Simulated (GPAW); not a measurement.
# The basis that the transmission of a Ag chain with a Pd atom bridging one bond needs

How well does a Ag chain with a Pd atom bridging one bond conduct at low bias, and how far do basis and functional move the answer?

Method: GPAW LCAO, PAW setups; Landauer transmission from Green's functions with principal layers (ASE), zero bias, in GPAW 26.7.0.

## Step 1: The starting structure

The cell holds 13 atoms: 12 Ag and 1 Pd. Its edges and angles: a = 9.000 Å, b = 9.000 Å, c = 32.120 Å, α = 90.0°, β = 90.0°, γ = 90.0°. Regions: left lead, 6 atoms (6 Ag); channel, 1 atom (1 Pd); right lead, 6 atoms (6 Ag). Vacuum lies along a and b. The structure is stacked along c, and the current runs across the ab planes.

## Step 2: Double-zeta polarised basis

The script solves lead and junction separately, takes H and S in the orbital basis, and joins semi-infinite leads through their self-energies; the dzp basis is the working standard.

File run.py:

```python
import json
import numpy as np
from ase import Atoms
from ase.transport.calculators import TransportCalculator
from gpaw import GPAW, FermiDirac
from gpaw.lcao.tools import get_lcao_hamiltonian
from scipy.linalg import eigh

# The junction with lead layers at both ends, along the third cell vector
device = Atoms(
    ['Ag', 'Ag', 'Ag', 'Ag', 'Ag', 'Ag', 'Pd', 'Ag', 'Ag', 'Ag', 'Ag', 'Ag', 'Ag'],
    positions=[
        [4.50000, 4.50000, 1.33000],
        [4.50000, 4.50000, 3.99000],
        [4.50000, 4.50000, 6.65000],
        [4.50000, 4.50000, 9.31000],
        [4.50000, 4.50000, 11.97000],
        [4.50000, 4.50000, 14.63000],
        [6.61818, 4.50000, 16.06000],
        [4.50000, 4.50000, 17.49000],
        [4.50000, 4.50000, 20.15000],
        [4.50000, 4.50000, 22.81000],
        [4.50000, 4.50000, 25.47000],
        [4.50000, 4.50000, 28.13000],
        [4.50000, 4.50000, 30.79000]],
    cell=[[9.0, 0.0, 0.0], [0.0, 9.0, 0.0], [0.0, 0.0, 32.12]],
    pbc=True)

# One principal layer of the lead: the first 4 atoms of the device
lead = Atoms(
    ['Ag', 'Ag', 'Ag', 'Ag'],
    positions=[
        [4.50000, 4.50000, 1.33000],
        [4.50000, 4.50000, 3.99000],
        [4.50000, 4.50000, 6.65000],
        [4.50000, 4.50000, 9.31000]],
    cell=[[9.0, 0.0, 0.0], [0.0, 9.0, 0.0], [0.0, 0.0, 10.64]],
    pbc=True)

settings = dict(mode='lcao', basis='dzp', xc='PBE', h=0.2,
                occupations=FermiDirac(0.1), maxiter=250,
                mixer=dict(beta=0.1, nmaxold=8, weight=100.0),
                convergence=dict(density=0.0001))
energies = np.arange(-2, 2 + 1e-9, 0.05)
eta = 0.0001
n1, n2 = 1, 1
# k and -k transmit alike, so half of the mesh across the current serves
mesh = [(i, j) for i in range(n1) for j in range(n2) if (i, j) <= (-i % n1, -j % n2)]
weights = np.array([1 if (i, j) == (-i % n1, -j % n2) else 2 for i, j in mesh]) / (n1 * n2)

# [... helper functions left out ...]
fermi_lead = ground_state(lead, (1, 1, 11), 'lead.txt')
fermi_device = ground_state(device, (1, 1, 3), 'device.txt')
# [... loop over the mesh left out, but for ...]
        # Shift the lead onto the potential of the device's first layer
        shift = ((H[:, 0, 0] - H0[:, 0, 0]) / S0[0, 0]).real.mean()
# [...]
kT = 8.617333e-5 * 500
bias = [0.1, 0.2, 0.5, 1.0, 1.5, 2.0]
# [... integrals and printing left out ...]
```

Started as:

```console
OMP_NUM_THREADS=1 OPENBLAS_NUM_THREADS=1 python run.py
```

The program printed:

```text
basis functions: device 351, principal layer 108
Fermi level: lead -3.7843 eV, device -3.6622 eV; lead shifted by 0.0001 eV
largest coupling past the next layer 3.56e-05 eV, largest misfit of the first layer 0.026 eV
  E-E_F (eV)   T (one spin)  channels
    -2.000    7.6328e-01    3.0000
    -1.950    6.1126e-01    3.0000
    -1.900    4.5990e-01    3.0000
    -1.850    3.1285e-01    3.0000
    -1.800    1.6981e-01    3.0000
    -1.750    6.7190e-02    1.0000
    -1.700    3.5114e-02    1.0000
    -1.650    1.3799e-02    1.0000
    -1.600    8.8407e-07    0.0000
    -1.550    4.4792e-08    0.0000
    -1.500    3.3233e-08    0.0000
    -1.450    6.2726e-08    0.0000
    -1.400    5.6375e-08    0.0000
    -1.350    5.5790e-08    0.0000
    -1.300    5.6343e-08    0.0000
    -1.250    5.7346e-08    0.0000
[...]
1.650    5.0214e-01    1.0000
     1.700    3.4544e-01    1.0000
     1.750    1.6533e-01    1.0000
     1.800    2.5009e-02    1.0000
     1.850    1.6136e-02    1.0000
     1.900    1.4992e-01    1.0000
     1.950    3.3882e-01    1.0000
     2.000    5.0808e-01    1.0000
conductance at 500 K: 0.87236 G0 a cell; thermopower -3.798 uV/K
current from the zero-bias T(E) at 0.1 V: 6.7558 uA
current from the zero-bias T(E) at 0.2 V: 13.493 uA
current from the zero-bias T(E) at 0.5 V: 33.39 uA
current from the zero-bias T(E) at 1.0 V: 59.088 uA
current from the zero-bias T(E) at 1.5 V: 82.913 uA
current from the zero-bias T(E) at 2.0 V: 117.5 uA
```

Run time: 73 s. Hardware: 1 thread of Arm Neoverse V2, shared host; peak memory 1.3 GiB.

Numbers from this step:

```
conductance                                             : 0.8724 G₀
thermopower                                             : -3.798 μV/K
largest coupling past the next principal layer          : 3.56e-5 eV
largest misfit of the first principal layer             : 0.02601 eV
shift that aligns the lead                              : 6.58e-5 eV
basis functions of the junction                         : 351
basis functions of a principal layer                    : 108
transmission at the Fermi level (one spin)              : 0.8759
open channels of the lead at the Fermi level (one spin) : 1
```

One spin. The transmission, zone mean by energy, zero at the Fermi level:

| energy (eV) | transmission, zone mean |
| --- | --- |
| -2.000 | 0.763 |
| -1.800 | 0.170 |
| -1.600 | 8.8e-7 |
| -1.400 | 5.6e-8 |
| -1.200 | 5.8e-8 |
| -1.000 | 0.989 |
| -0.800 | 0.897 |
| -0.750 | 0.981 |
| -0.600 | 0.0408 |
| -0.400 | 0.0714 |
| -0.200 | 0.803 |
| 0.000 | 0.876 |
| 0.200 | 0.910 |
| 0.400 | 0.924 |
| 0.600 | 0.932 |
| 0.800 | 0.935 |
| 1.000 | 0.930 |
| 1.200 | 0.908 |
| 1.400 | 0.842 |
| 1.600 | 0.620 |
| 1.800 | 0.0250 |
| 2.000 | 0.508 |

Crossings of the lead's bands, unfolded to its shortest repeat. The open channels, zone mean by energy, zero at the Fermi level:

energy (eV), open channels, zone mean and a bar:
```
    -2.00       3.00 ##############################
    -1.90       3.00 ##############################
    -1.80       3.00 ##############################
    -1.70       1.00 ##########
    -1.55       0.00 
    -1.45       0.00 
    -1.35       0.00 
    -1.25       0.00 
    -1.15       0.00 
    -1.05       1.00 ##########
    -0.90       1.00 ##########
    -0.80       1.00 ##########
    -0.70       1.00 ##########
    -0.60       1.00 ##########
    -0.50       1.00 ##########
    -0.40       1.00 ##########
    -0.25       1.00 ##########
    -0.15       1.00 ##########
    -0.05       1.00 ##########
     0.00       1.00 ##########
     0.05       1.00 ##########
     0.15       1.00 ##########
     0.25       1.00 ##########
     0.40       1.00 ##########
     0.50       1.00 ##########
     0.60       1.00 ##########
     0.70       1.00 ##########
     0.80       1.00 ##########
     0.90       1.00 ##########
     1.05       1.00 ##########
     1.15       1.00 ##########
     1.25       1.00 ##########
     1.35       1.00 ##########
     1.45       1.00 ##########
     1.55       1.00 ##########
     1.70       1.00 ##########
     1.80       1.00 ##########
     1.90       1.00 ##########
     2.00       1.00 ##########
```

Not self-consistent under bias; the bias window is split evenly. Current through one cell, from the zero-bias transmission against bias:

| bias (V) | current through one cell, from the zero-bias transmission (μA) |
| --- | --- |
| 0.100 | 6.76 |
| 0.200 | 13.5 |
| 0.500 | 33.4 |
| 1.000 | 59.1 |
| 1.500 | 82.9 |
| 2.000 | 118 |

Table of transmission of the three most open eigenchannels by energy, zero at the Fermi level:

| energy (eV) | channel 1 | channel 2 | channel 3 |
| --- | --- | --- | --- |
| -2.000 | 0.450 | 0.292 | 0.0206 |
| -1.800 | 0.142 | 0.0269 | 8.8e-4 |
| -1.600 | 8.4e-7 | 4.6e-8 | 2.9e-11 |
| -1.400 | 5.6e-8 | 3.2e-11 | 3.0e-12 |
| -1.200 | 5.8e-8 | 1.6e-11 | 6.8e-12 |
| -1.000 | 0.989 | 2.2e-9 | 1.3e-9 |
| -0.800 | 0.897 | 3.4e-8 | 2.6e-11 |
| -0.600 | 0.0408 | 3.9e-8 | 3.0e-11 |
| -0.400 | 0.0714 | 3.7e-8 | 2.9e-11 |
| -0.200 | 0.803 | 4.4e-8 | 3.1e-11 |
| 0.000 | 0.876 | 4.5e-8 | 3.1e-11 |
| 0.200 | 0.910 | 4.6e-8 | 3.1e-11 |
| 0.400 | 0.924 | 4.7e-8 | 3.1e-11 |
| 0.600 | 0.932 | 4.7e-8 | 3.0e-11 |
| 0.800 | 0.935 | 4.7e-8 | 3.0e-11 |
| 1.000 | 0.930 | 4.8e-8 | 3.0e-11 |
| 1.200 | 0.908 | 4.8e-8 | 3.0e-11 |
| 1.400 | 0.842 | 4.8e-8 | 2.9e-11 |
| 1.600 | 0.620 | 4.8e-8 | 2.9e-11 |
| 1.800 | 0.0250 | 4.5e-8 | 2.9e-11 |
| 2.000 | 0.508 | 4.9e-8 | 2.9e-11 |

Couplings past the next layer reach 3.6e-5 eV, small enough to drop; the matrix elements of the cell's first layer differ from the bulk lead's by up to 0.026 eV. That layer keeps its own values in the calculation, and only beyond it is the lead taken as perfect. The Fermi levels of lead and junction count from different zeros of potential, one for each periodic cell; with both set to zero, the small remaining shift is what aligns them. By hand: G = 0.8724 × 77.48 μS = 67.6 μS, a resistance of 14.8 kΩ; at 0.1 V a linear junction would pass 6.76 μA, and the integral over the bias window gives 6.76 μA. Mott's formula, S = -(π²/3)(k_B²T/e) d ln T/dE, has the prefactor 12.2 μV/K·eV at 500 K; T = 0.8611 at -0.05 eV and 0.8877 at 0.05 eV give a slope of 0.304 per eV and S = -3.71 μV/K, beside -3.80 μV/K from the thermal integral, which interpolates the same grid.

## Step 3: Single-zeta polarised basis

One radial function a shell plus polarisation makes the matrices smaller; the question is what that costs.

Changes to run.py since step 2:

```diff
@@ -39,3 +39,3 @@
 
-settings = dict(mode='lcao', basis='dzp', xc='PBE', h=0.2,
+settings = dict(mode='lcao', basis='szp(dzp)', xc='PBE', h=0.2,
                 occupations=FermiDirac(0.1), maxiter=250,
```

The program printed:

```text
basis functions: device 195, principal layer 60
Fermi level: lead -3.7331 eV, device -3.6431 eV; lead shifted by 0.0030 eV
largest coupling past the next layer 3.56e-05 eV, largest misfit of the first layer 0.029 eV
  E-E_F (eV)   T (one spin)  channels
    -2.000    7.5779e-01    3.0000
    -1.950    6.2395e-01    3.0000
    -1.900    4.8698e-01    3.0000
    -1.850    3.5129e-01    3.0000
    -1.800    2.2105e-01    3.0000
    -1.750    8.9191e-02    3.0000
    -1.700    4.0644e-02    1.0000
    -1.650    1.8476e-02    1.0000
    -1.600    4.1453e-03    1.0000
    -1.550    1.2728e-07    0.0000
    -1.500    1.2821e-07    0.0000
    -1.450    1.2811e-07    0.0000
    -1.400    1.3501e-07    0.0000
    -1.350    1.3483e-07    0.0000
    -1.300    1.3684e-07    0.0000
    -1.250    1.3975e-07    0.0000
[...]
1.650    7.5730e-01    1.0000
     1.700    6.8587e-01    1.0000
     1.750    5.8402e-01    1.0000
     1.800    4.4127e-01    1.0000
     1.850    2.5851e-01    1.0000
     1.900    7.7660e-02    1.0000
     1.950    1.4249e-04    1.0000
     2.000    9.0657e-02    1.0000
conductance at 500 K: 0.89606 G0 a cell; thermopower -2.545 uV/K
current from the zero-bias T(E) at 0.1 V: 6.9406 uA
current from the zero-bias T(E) at 0.2 V: 13.869 uA
current from the zero-bias T(E) at 0.5 V: 34.459 uA
current from the zero-bias T(E) at 1.0 V: 61.718 uA
current from the zero-bias T(E) at 1.5 V: 82.671 uA
current from the zero-bias T(E) at 2.0 V: 115.43 uA
```

It took 47 s on 1 thread; peak memory 1.2 GiB.

This step gave:

```yaml
conductance: 0.8961 G₀
thermopower: -2.545 μV/K
largest_misfit_of_the_first_principal_layer: 0.02860 eV
shift_that_aligns_the_lead: 0.003046 eV
basis_functions_of_the_junction: 195
basis_functions_of_a_principal_layer: 60
transmission_at_the_fermi_level_one_spin: 0.8983
```

One spin. Table of transmission, zone mean by energy, zero at the Fermi level:

energy (eV), transmission, zone mean and a bar:
```
    -2.00      0.758 #######################
    -1.90      0.487 ###############
    -1.80      0.221 #######
    -1.70      0.041 #
    -1.55      0.000 
    -1.45      0.000 
    -1.35      0.000 
    -1.25      0.000 
    -1.15      0.000 
    -1.05      0.902 ###########################
    -1.00      0.989 ##############################
    -0.90      0.915 ############################
    -0.80      0.992 ##############################
    -0.70      0.024 #
    -0.60      0.049 #
    -0.50      0.113 ###
    -0.40      0.127 ####
    -0.35      0.976 ##############################
    -0.25      0.844 ##########################
    -0.15      0.862 ##########################
    -0.05      0.888 ###########################
     0.00      0.898 ###########################
     0.05      0.907 ###########################
     0.15      0.918 ############################
     0.25      0.926 ############################
     0.40      0.934 ############################
     0.50      0.938 ############################
     0.60      0.941 ############################
     0.70      0.944 #############################
     0.80      0.946 #############################
     0.90      0.947 #############################
     1.05      0.945 #############################
     1.15      0.941 ############################
     1.25      0.932 ############################
     1.35      0.916 ############################
     1.45      0.890 ###########################
     1.55      0.844 ##########################
     1.70      0.686 #####################
     1.80      0.441 #############
     1.90      0.078 ##
     2.00      0.091 ###
```

Crossings of the lead's bands, unfolded to its shortest repeat. Open channels, zone mean against energy, zero at the Fermi level:

energy (eV), open channels, zone mean and a bar:
```
    -2.00       3.00 ##############################
    -1.85       3.00 ##############################
    -1.70       1.00 ##########
    -1.60       1.00 ##########
    -1.45       0.00 
    -1.30       0.00 
    -1.15       0.00 
    -1.05       1.00 ##########
    -0.90       1.00 ##########
    -0.75       1.00 ##########
    -0.60       1.00 ##########
    -0.50       1.00 ##########
    -0.35       1.00 ##########
    -0.20       1.00 ##########
    -0.05       1.00 ##########
     0.00       1.00 ##########
     0.05       1.00 ##########
     0.20       1.00 ##########
     0.35       1.00 ##########
     0.50       1.00 ##########
     0.60       1.00 ##########
     0.75       1.00 ##########
     0.90       1.00 ##########
     1.05       1.00 ##########
     1.15       1.00 ##########
     1.30       1.00 ##########
     1.45       1.00 ##########
     1.60       1.00 ##########
     1.70       1.00 ##########
     1.85       1.00 ##########
     2.00       1.00 ##########
```

Not self-consistent under bias; the bias window is split evenly. The current through one cell, from the zero-bias transmission by bias:

| bias (V) | current through one cell, from the zero-bias transmission (μA) |
| --- | --- |
| 0.100 | 6.94 |
| 0.200 | 13.9 |
| 0.500 | 34.5 |
| 1.000 | 61.7 |
| 1.500 | 82.7 |
| 2.000 | 115 |

The transmission of the three most open eigenchannels by energy, zero at the Fermi level:

| energy (eV) | channel 1 | channel 2 | channel 3 |
| --- | --- | --- | --- |
| -2.00 | 0.439 | 0.299 | 0.0206 |
| -1.85 | 0.235 | 0.114 | 0.00290 |
| -1.70 | 0.0406 | 1.2e-7 | 4.4e-11 |
| -1.60 | 0.00415 | 1.3e-7 | 0 |
| -1.45 | 1.3e-7 | 0 | 0 |
| -1.30 | 1.4e-7 | 0 | 0 |
| -1.15 | 1.5e-7 | 4.6e-11 | 0 |
| -1.05 | 0.902 | 7.8e-7 | 0 |
| -0.90 | 0.915 | 1.0e-7 | 0 |
| -0.75 | 0.227 | 1.2e-7 | 0 |
| -0.60 | 0.0489 | 1.2e-7 | 0 |
| -0.50 | 0.113 | 1.2e-7 | 0 |
| -0.35 | 0.976 | 1.3e-7 | 0 |
| -0.20 | 0.850 | 1.3e-7 | 0 |
| -0.05 | 0.888 | 1.3e-7 | 0 |
| 0.00 | 0.898 | 1.3e-7 | 0 |
| 0.05 | 0.907 | 1.3e-7 | 0 |
| 0.20 | 0.923 | 1.3e-7 | 0 |
| 0.35 | 0.931 | 1.3e-7 | 0 |
| 0.50 | 0.938 | 1.4e-7 | 0 |
| 0.60 | 0.941 | 1.4e-7 | 0 |
| 0.75 | 0.945 | 1.4e-7 | 0 |
| 0.90 | 0.947 | 1.4e-7 | 0 |
| 1.05 | 0.945 | 1.4e-7 | 0 |
| 1.15 | 0.941 | 1.4e-7 | 0 |
| 1.30 | 0.925 | 1.4e-7 | 0 |
| 1.45 | 0.890 | 1.4e-7 | 0 |
| 1.60 | 0.808 | 1.5e-7 | 0 |
| 1.70 | 0.686 | 1.5e-7 | 0 |
| 1.85 | 0.259 | 1.5e-7 | 0 |
| 2.00 | 0.0907 | 1.5e-7 | 0 |

The conductance, 0.896 G₀, lies 2.7 % above that of the dzp run.

## Step 4: GPAW, sz: basis = "sz(dzp)"

One function for each valence shell of the setup, as for a first survey of a large system.

Changes to run.py since step 3:

```diff
@@ -39,3 +39,3 @@
 
-settings = dict(mode='lcao', basis='szp(dzp)', xc='PBE', h=0.2,
+settings = dict(mode='lcao', basis='sz(dzp)', xc='PBE', h=0.2,
                 occupations=FermiDirac(0.1), maxiter=250,
```

The program printed:

```text
basis functions: device 156, principal layer 48
Fermi level: lead -3.7330 eV, device -3.6485 eV; lead shifted by 0.0005 eV
largest coupling past the next layer 3.59e-05 eV, largest misfit of the first layer 0.018 eV
  E-E_F (eV)   T (one spin)  channels
    -2.000    8.4791e-01    3.0000
    -1.950    7.3119e-01    3.0000
    -1.900    6.2266e-01    3.0000
[...]
1.950    4.2845e-02    1.0000
     2.000    5.0171e-03    1.0000
conductance at 500 K: 0.87292 G0 a cell; thermopower -3.158 uV/K
current from the zero-bias T(E) at 0.1 V: 6.7611 uA
current from the zero-bias T(E) at 0.2 V: 13.509 uA
current from the zero-bias T(E) at 0.5 V: 33.534 uA
current from the zero-bias T(E) at 1.0 V: 59.388 uA
current from the zero-bias T(E) at 1.5 V: 79.489 uA
current from the zero-bias T(E) at 2.0 V: 111.76 uA
```

It took 41 s on 1 thread; peak memory 1.2 GiB.

This step gave:

```
conductance                                    : 0.8729 G₀
thermopower                                    : -3.158 μV/K
largest coupling past the next principal layer : 3.59e-5 eV
largest misfit of the first principal layer    : 0.01822 eV
shift that aligns the lead                     : 5.30e-4 eV
basis functions of the junction                : 156
basis functions of a principal layer           : 48
transmission at the Fermi level (one spin)     : 0.8754
```

The conductance equals that of the dzp run to 0.2 %.

## Step 5: RPBE in the dzp basis: xc = "RPBE"

Back in the dzp basis, the functional changes from PBE to RPBE, to set the spread between functionals beside that between bases.

Changes to run.py since step 4:

```diff
@@ -39,3 +39,3 @@
 
-settings = dict(mode='lcao', basis='sz(dzp)', xc='PBE', h=0.2,
+settings = dict(mode='lcao', basis='dzp', xc='RPBE', h=0.2,
                 occupations=FermiDirac(0.1), maxiter=250,
```

The program printed:

```text
basis functions: device 351, principal layer 108
Fermi level: lead -3.6149 eV, device -3.4958 eV; lead shifted by -0.0015 eV
largest coupling past the next layer 3.60e-05 eV, largest misfit of the first layer 0.027 eV
  E-E_F (eV)   T (one spin)  channels
    -2.000    5.4691e-01    3.0000
    -1.950    3.8826e-01    3.0000
    -1.900    2.3109e-01    3.0000
[...]
1.950    4.0654e-01    1.0000
     2.000    5.6718e-01    1.0000
conductance at 500 K: 0.8766 G0 a cell; thermopower -3.392 uV/K
current from the zero-bias T(E) at 0.1 V: 6.7892 uA
current from the zero-bias T(E) at 0.2 V: 13.563 uA
current from the zero-bias T(E) at 0.5 V: 33.647 uA
current from the zero-bias T(E) at 1.0 V: 59.944 uA
current from the zero-bias T(E) at 1.5 V: 83.586 uA
current from the zero-bias T(E) at 2.0 V: 118.05 uA
```

Elapsed: 76 s, on 1 thread; peak memory 1.3 GiB.

This step gave:

* conductance: 0.8766 G₀
* thermopower: -3.392 μV/K
* largest coupling past the next principal layer: 3.60e-5 eV
* largest misfit of the first principal layer: 0.02740 eV
* shift that aligns the lead: -0.001522 eV
* basis functions of the junction: 351
* basis functions of a principal layer: 108
* transmission at the Fermi level (one spin): 0.8796

One spin. Transmission, zone mean against energy, zero at the Fermi level:

| energy (eV) | transmission, zone mean |
| --- | --- |
| -2.00 | 0.547 |
| -1.85 | 0.0967 |
| -1.70 | 0.00485 |
| -1.60 | 4.5e-8 |
| -1.45 | 6.8e-8 |
| -1.30 | 5.8e-8 |
| -1.15 | 4.6e-8 |
| -1.05 | 0.989 |
| -0.90 | 0.924 |
| -0.75 | 0.993 |
| -0.60 | 0.0535 |
| -0.50 | 0.106 |
| -0.35 | 0.850 |
| -0.20 | 0.815 |
| -0.05 | 0.866 |
| 0.00 | 0.880 |
| 0.05 | 0.890 |
| 0.20 | 0.911 |
| 0.35 | 0.922 |
| 0.50 | 0.929 |
| 0.60 | 0.932 |
| 0.75 | 0.935 |
| 0.80 | 0.935 |
| 0.90 | 0.934 |
| 1.05 | 0.927 |
| 1.15 | 0.917 |
| 1.30 | 0.885 |
| 1.45 | 0.810 |
| 1.60 | 0.612 |
| 1.70 | 0.318 |
| 1.85 | 0.0420 |
| 2.00 | 0.567 |

The conductance, 0.877 G₀, lies 0.5 % above that of the dzp run.

## Step 6: Cost and result by level

Times are for 1 thread of Arm Neoverse V2, shared host. The series side by side:

| no. | run | conductance (G₀) | time | memory (GiB) |
| --- | --- | --- | --- | --- |
| 1 | dzp | 0.8724 | 73 s | 1.3 |
| 2 | szp | 0.8961 | 47 s | 1.2 |
| 3 | sz | 0.8729 | 41 s | 1.2 |
| 4 | dzp RPBE | 0.8766 | 76 s | 1.3 |

[end of part 1 of 2]

[Logs are printed without paths, hosts, clocks, repeated set-up lines and the standing remarks that a program may print on its own settings, such as how far it seeks lower states.]

[Hosts, paths, dates, database ids (printed as entryN), source tags and the programs' standing remarks are cut or masked in the printed files.]
